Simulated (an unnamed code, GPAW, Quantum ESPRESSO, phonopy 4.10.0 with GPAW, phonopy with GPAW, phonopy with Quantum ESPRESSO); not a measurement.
# Rb3SBr (Pm-3m): zone-centre modes from displaced atoms, part 2 of 2

Is this structure of Rb3SBr (Pm-3m) stable at the zone centre, and do the programs agree?

Quantum ESPRESSO 7.5; DFT LDA, plane waves, GBRV ultrasoft pseudopotentials (first level; the others are named where they enter).

So far. Step 5 (From forces to phonons, Quantum ESPRESSO LDA (own cell)): The lowest optical mode at Γ is imaginary, 50i cm⁻¹. Step 6 (The level's own cell, GPAW LDA): Little changed from the start: no atom moved by 0.005 Å and no cell edge by 0.1 %.

The structure was built from a prototype and need not be the compound's stable phase.

## Step 7: Displaced cells, GPAW LDA (own cell)

Level of this step: DFT LDA, scalar-relativistic, plane waves, GPAW PAW setups (GPAW).

forces.py reads:

```python
import os
import numpy as np
from ase.io import read, write
from gpaw import GPAW, PW, FermiDirac
from glob import glob
from ase.parallel import parprint, world

def calculator(label):
    return GPAW(mode=PW(500), xc='LDA', kpts={'size': (4, 4, 4), 'gamma': True}, occupations=FermiDirac(0.01),
                convergence={'forces': 1e-4, 'density': 1e-7}, maxiter=200, txt=label + '.txt')

forces = []
for name in sorted(glob('POSCAR-*')):
    atoms = read(name, format='vasp')
    atoms.calc = calculator(name.replace('POSCAR', 'disp'))
    forces.append(atoms.get_forces())
    parprint(name, 'energy', round(atoms.get_potential_energy(), 6), 'eV  largest force', round(float(abs(forces[-1]).max()), 5), 'eV/A', flush=True)
if world.rank == 0:
    np.save('forces.npy', np.array(forces))
```

POSCAR reads:

```
Br S  Rb
 1.0000000000000000
     6.0811432000000014    0.0000000000000000    0.0000000000000000
     0.0000000000000000    6.0811432000000014    0.0000000000000000
     0.0000000000000000    0.0000000000000000    6.0811432000000014
 Br  S   Rb 
   1   1   3
Direct
  0.0000000000000000  0.0000000000000000  0.0000000000000000
  0.5000000000000000  0.5000000000000000  0.5000000000000000
  0.5000000000000000  0.5000000000000000  0.0000000000000000
  0.5000000000000000  0.0000000000000000  0.5000000000000000
  0.0000000000000000  0.5000000000000000  0.5000000000000000
```

displace.py reads:

```python
import phonopy
from phonopy.interface.calculator import read_crystal_structure, write_supercells_with_displacements

cell, info = read_crystal_structure('POSCAR', interface_mode='vasp')
ph = phonopy.Phonopy(cell, supercell_matrix=[1, 1, 1], primitive_matrix='P')
ph.generate_displacements(distance=0.01)
write_supercells_with_displacements('vasp', ph.supercell, ph.supercells_with_displacements)
ph.save('phonopy_disp.yaml')
print(len(ph.supercells_with_displacements), 'displaced supercells of', len(ph.supercell), 'atoms')
```

Run with:

```sh
> python displace.py
> mpirun -n 2 gpaw python forces.py
```

Output:

```text
POSCAR-001 energy -15.623199 eV  largest force 0.0037 eV/A
POSCAR-002 energy -15.623006 eV  largest force 0.03701 eV/A
POSCAR-003 energy -15.623072 eV  largest force 0.03384 eV/A
```

Numbers from this step:

| Item | Value |
| --- | --- |
| net force left over, by displaced cell | 0, 0, 0 eV/Å |

The largest force components lie between 0.0037 and 0.037 eV/Å; forces this small want a tight SCF.

## Step 8: From forces to phonons, GPAW LDA (own cell)

phonons.py reads:

```python
import numpy as np
import phonopy

ph = phonopy.load('phonopy_disp.yaml', produce_fc=False, is_nac=False)
f = np.load('forces.npy')
ph.forces = f - f.mean(axis=1, keepdims=True)
ph.produce_force_constants()
ph.symmetrize_force_constants()
ph.run_qpoints([[0, 0, 0]])
print('THz', np.round(ph.qpoints.frequencies[0], 3))
ph.set_irreps([0, 0, 0], degeneracy_tolerance=0.05)
ph.show_irreps()
```

Run with:

```sh
> python phonons.py
```

Output:

```text
THz [-1.498 -1.498 -1.498 -1.006 -1.006 -1.006 -0.    -0.     0.     1.729
  1.729  1.729  6.266  6.266  6.266]

-------------------------------
  Irreducible representations
-------------------------------
q-point: [0. 0. 0.]
Point group: m-3m
Point group at q-point: m-3m

Original rotation matrices:

     1         2         3         4         5         6
 --------  --------  --------  --------  --------  --------
  1  0  0  -1  0  0   0 -1  0   0  1  0  -1  0  0   1  0  0
  0  1  0   0 -1  0   1  0  0  -1  0  0   0 -1  0   0  1  0
  0  0  1   0  0 -1   0  0  1   0  0 -1   0  0  1   0  0 -1

     7         8         9        10        11        12
 --------  --------  --------  --------  --------  --------
  0  1  0   0 -1  0   1  0  0  -1  0  0   0 -1  0   0  1  0
 -1  0  0   1  0  0   0 -1  0   0  1  0  -1  0  0   1  0  0
  0  0  1   0  0 -1   0  0 -1   0  0  1   0  0 -1   0  0  1

    13        14        15        16        17        18
 --------  --------  --------  --------  --------  --------
 -1  0  0   1  0  0   0  1  0   0 -1  0   0  0  1   0  0 -1
  0  1  0   0 -1  0   1  0  0  -1  0  0   1  0  0  -1  0  0
  0  0 -1   0  0  1   0  0 -1   0  0  1   0  1  0   0 -1  0

    19        20        21        22        23        24
 --------  --------  --------  --------  --------  --------
  0  0  1   0  0 -1   0  0  1   0  0 -1   0  0  1   0  0 -1
  0 -1  0   0  1  0  -1  0  0   1  0  0   0  1  0   0 -1  0
  1  0  0  -1  0  0   0 -1  0   0  1  0  -1  0  0   1  0  0

    25        26        27        28        29        30
 --------  --------  --------  --------  --------  --------
  0  0 -1   0  0  1   0  0 -1   0  0  1   0  0 -1   0  0  1
  1  0  0  -1  0  0   0 -1  0   0  1  0  -1  0  0   1  0  0
  0 -1  0   0  1  0  -1  0  0   1  0  0   0  1  0   0 -1  0

    31        32        33        34        35        36
 --------  --------  --------  --------  --------  --------
  0  0 -1   0  0  1   0  1  0   0 -1  0   1  0  0  -1  0  0
[...]
37        38        39        40        41        42
 --------  --------  --------  --------  --------  --------
[...]
43        44        45        46        47        48
 --------  --------  --------  --------  --------  --------
[...]
Transformation matrix:

 1.000  0.000  0.000
 0.000  1.000  0.000
 0.000  0.000  1.000

Rotation matrices after transformation matrix:

     E         i        C4        S4       C4^2       sgh
 --------  --------  --------  --------  --------  --------
[...]
C4        S4       C4^2       sgh       C2        sgd
 --------  --------  --------  --------  --------  --------
[...]
C4^2       sgh       C2        sgd       C3        S6
 --------  --------  --------  --------  --------  --------
[...]
C2        sgd       C3        S6        C4        S4
 --------  --------  --------  --------  --------  --------
[...]
C3        S6        C2        sgd       C3        S6
 --------  --------  --------  --------  --------  --------
[...]
C4        S4        C3        S6        C4        S4
 --------  --------  --------  --------  --------  --------
[...]
0  1  0   0 -1  0   0  0  1   0  0 -1   0  0  1   0  0 -1
  1  0  0  -1  0  0   1  0  0  -1  0  0   0 -1  0   0  1  0

    C3        S6        C2        sgd       C3        S6
 --------  --------  --------  --------  --------  --------
  0 -1  0   0  1  0  -1  0  0   1  0  0   0 -1  0   0  1  0
  0  0  1   0  0 -1   0  0  1   0  0 -1   0  0 -1   0  0  1
 -1  0  0   1  0  0   0  1  0   0 -1  0   1  0  0  -1  0  0

    C2        sgd       C3        S6        C4        S4
 --------  --------  --------  --------  --------  --------
 -1  0  0   1  0  0   0  1  0   0 -1  0   1  0  0  -1  0  0
  0  0 -1   0  0  1   0  0 -1   0  0  1   0  0 -1   0  0  1
  0 -1  0   0  1  0  -1  0  0   1  0  0   0  1  0   0 -1  0

Character table:

  1 (  -1.498): T1u
    ( 3,   0.0) ( 3, 180.0) ( 1,   0.0) ( 1, 180.0) ( 1, 180.0) ( 1,   0.0)
    ( 1,   0.0) ( 1, 180.0) ( 1, 180.0) ( 1,   0.0) ( 1, 180.0) ( 1,   0.0)
    ( 1, 180.0) ( 1,   0.0) ( 1, 180.0) ( 1,   0.0) ( 0,   0.0) ( 0,   0.0)
    ( 1, 180.0) ( 1,   0.0) ( 0,   0.0) ( 0,   0.0) ( 1,   0.0) ( 1, 180.0)
    ( 0,   0.0) ( 0,   0.0) ( 1, 180.0) ( 1,   0.0) ( 0,   0.0) ( 0,   0.0)
    ( 1,   0.0) ( 1, 180.0) ( 0,   0.0) ( 0,   0.0) ( 1,   0.0) ( 1, 180.0)
    ( 0,   0.0) ( 0,   0.0) ( 1, 180.0) ( 1,   0.0) ( 0,   0.0) ( 0,   0.0)
    ( 1, 180.0) ( 1,   0.0) ( 0,   0.0) ( 0,   0.0) ( 1,   0.0) ( 1, 180.0)

  4 (  -1.006): T2u
    ( 3,   0.0) ( 3, 180.0) ( 1, 180.0) ( 1,   0.0) ( 1, 180.0) ( 1,   0.0)
    ( 1, 180.0) ( 1,   0.0) ( 1, 180.0) ( 1,   0.0) ( 1,   0.0) ( 1, 180.0)
    ( 1, 180.0) ( 1,   0.0) ( 1,   0.0) ( 1, 180.0) ( 0,   0.0) ( 0,   0.0)
    ( 1,   0.0) ( 1, 180.0) ( 0,   0.0) ( 0,   0.0) ( 1, 180.0) ( 1,   0.0)
    ( 0,   0.0) ( 0,   0.0) ( 1,   0.0) ( 1, 180.0) ( 0,   0.0) ( 0,   0.0)
    ( 1, 180.0) ( 1,   0.0) ( 0,   0.0) ( 0,   0.0) ( 1, 180.0) ( 1,   0.0)
    ( 0,   0.0) ( 0,   0.0) ( 1,   0.0) ( 1, 180.0) ( 0,   0.0) ( 0,   0.0)
    ( 1,   0.0) ( 1, 180.0) ( 0,   0.0) ( 0,   0.0) ( 1, 180.0) ( 1,   0.0)

  7 (  -0.000): T1u
[...]
10 (   1.729): T1u
[...]
13 (   6.266): T1u
    ( 3,   0.0) ( 3, 180.0) ( 1,   0.0) ( 1, 180.0) ( 1, 180.0) ( 1,   0.0)
    ( 1,   0.0) ( 1, 180.0) ( 1, 180.0) ( 1,   0.0) ( 1, 180.0) ( 1,   0.0)
    ( 1, 180.0) ( 1,   0.0) ( 1, 180.0) ( 1,   0.0) ( 0,   0.0) ( 0,   0.0)
    ( 1, 180.0) ( 1,   0.0) ( 0,   0.0) ( 0,   0.0) ( 1,   0.0) ( 1, 180.0)
    ( 0,   0.0) ( 0,   0.0) ( 1, 180.0) ( 1,   0.0) ( 0,   0.0) ( 0,   0.0)
    ( 1,   0.0) ( 1, 180.0) ( 0,   0.0) ( 0,   0.0) ( 1,   0.0) ( 1, 180.0)
    ( 0,   0.0) ( 0,   0.0) ( 1, 180.0) ( 1,   0.0) ( 0,   0.0) ( 0,   0.0)
    ( 1, 180.0) ( 1,   0.0) ( 0,   0.0) ( 0,   0.0) ( 1,   0.0) ( 1, 180.0)
```

Worked out from the results:

| Property | Result |
| --- | --- |
| highest optical zone-centre mode (no LO-TO term) | 209.0 cm⁻¹ |
| lowest optical zone-centre mode | -49.97 cm⁻¹ |

No LO-TO term; unit eigenvectors of the mass-weighted matrix. Modes at Γ, with each element's share of the kinetic energy (negative means imaginary):

| mode | frequency (cm⁻¹) | symmetry | Br % | S % | Rb % |
| --- | --- | --- | --- | --- | --- |
| 1 | -50.0 | T1u | 60 | 1 | 39 |
| 2 | -50.0 | T1u | 60 | 1 | 39 |
| 3 | -50.0 | T1u | 60 | 1 | 39 |
| 4 | -33.6 | T2u | 0 | 0 | 100 |
| 5 | -33.6 | T2u | 0 | 0 | 100 |
| 6 | -33.6 | T2u | 0 | 0 | 100 |
| 7 | 0.0 | T1u | 22 | 9 | 70 |
| 8 | 0.0 | T1u | 22 | 9 | 70 |
| 9 | 0.0 | T1u | 22 | 9 | 70 |
| 10 | 57.7 | T1u | 19 | 22 | 59 |
| 11 | 57.7 | T1u | 19 | 22 | 59 |
| 12 | 57.7 | T1u | 19 | 22 | 59 |
| 13 | 209.0 | T1u | 0 | 68 | 32 |
| 14 | 209.0 | T1u | 0 | 68 | 32 |
| 15 | 209.0 | T1u | 0 | 68 | 32 |

The highest optical mode goes from 208.3 cm⁻¹ in the first level to 209.0 cm⁻¹, in a cell 0.2 % larger.

## Step 9: The two compared: Quantum ESPRESSO LDA GBRV ultrasoft 40 (own cell) and GPAW LDA 500 (own cell)

Modes are matched by rank at each shared wavevector, so modes of unlike symmetry can be paired where their order differs.

Worked out from the results:

```
root-mean-square difference : 0.38 cm⁻¹
largest difference          : 0.7 cm⁻¹
```

Mode numbers are those of the first run; the acoustic modes at Γ are left out. Frequencies side by side, by row:

| q (reciprocal lattice) | mode | Quantum ESPRESSO LDA GBRV ultrasoft 40 (own cell) (cm⁻¹) | GPAW LDA 500 (own cell) (cm⁻¹) |
| --- | --- | --- | --- |
| 0 0 0 | 1 | -50.23 | -49.97 |
| 0 0 0 | 2 | -50.23 | -49.97 |
| 0 0 0 | 3 | -50.23 | -49.97 |
| 0 0 0 | 4 | -33.68 | -33.57 |
| 0 0 0 | 5 | -33.68 | -33.57 |
| 0 0 0 | 6 | -33.68 | -33.57 |
| 0 0 0 | 10 | 57.64 | 57.67 |
| 0 0 0 | 11 | 57.64 | 57.67 |
| 0 0 0 | 12 | 57.64 | 57.67 |
| 0 0 0 | 13 | 208.3 | 209 |
| 0 0 0 | 14 | 208.3 | 209 |
| 0 0 0 | 15 | 208.3 | 209 |

The largest difference on the solved modes is 0.70 cm⁻¹, 0.34 % of the first level's highest frequency.

## Step 10: All levels side by side

Results are set side by side.

Optical modes at the zone centre, no LO-TO term. Levels:

| level | volume (Å³/atom) | highest (cm⁻¹) | median (cm⁻¹) | lowest optical (cm⁻¹) | imaginary modes |
| --- | --- | --- | --- | --- | --- |
| Quantum ESPRESSO LDA GBRV ultrasoft 40 (own cell) | 44.87 | 208.3 | 12 | -50.2 | 6 |
| GPAW LDA 500 (own cell) | 44.98 | 209 | 12.1 | -50 | 6 |

The highest mode spans 208.3 to 209.0 cm⁻¹ over the rows.

## Step 11: Results

| Property | Result |
| --- | --- |
| space group after relaxation | Pm-3m |
| highest and lowest optical mode, Quantum ESPRESSO LDA GBRV ultrasoft 40 (own cell) | 208 and -50 cm⁻¹ |
| highest and lowest optical mode, GPAW LDA 500 (own cell) | 209 and -50 cm⁻¹ |
| highest optical zone-centre mode (no LO-TO term) (first level) | 208.3 cm⁻¹ |

With Quantum ESPRESSO LDA the optical modes of Rb3SBr at the zone centre run from 50i to 208 cm⁻¹, so the structure is a saddle point at this level. Without the LO-TO term the highest polar mode is the transverse one. Each in its own relaxed cell, GPAW LDA 500 misses Quantum ESPRESSO LDA GBRV ultrasoft 40 by 0.18 % of its highest frequency (root mean square). Imaginary modes count as negative numbers here; near zero a small change of the force constants moves a frequency far, so these shares overstate differences in soft modes and another measure could rank the levels otherwise. Where modes are paired by rank, a crossing of modes can hide larger changes than these shares show. Every level has imaginary modes at the zone centre, so this structure is a saddle point. No LO-TO term was added to the displaced-cell results, so polar modes near Γ lack their splitting. These are harmonic frequencies at zero temperature: anharmonic shifts and linewidths and thermal expansion are left out. The unnamed code's run uses PAW files made for PBE under another functional. The structure is a hypothetical one, built on a prototype.

[Host names and launcher messages were left out of these logs when they were recorded.]

[Logs are printed without paths, hosts, clocks, repeated set-up lines and the standing remarks that a program may print on its own settings, such as how far it seeks lower states.]

[Hosts, paths, dates, database ids (printed as entryN), source tags and the programs' standing remarks are cut or masked in the printed files.]
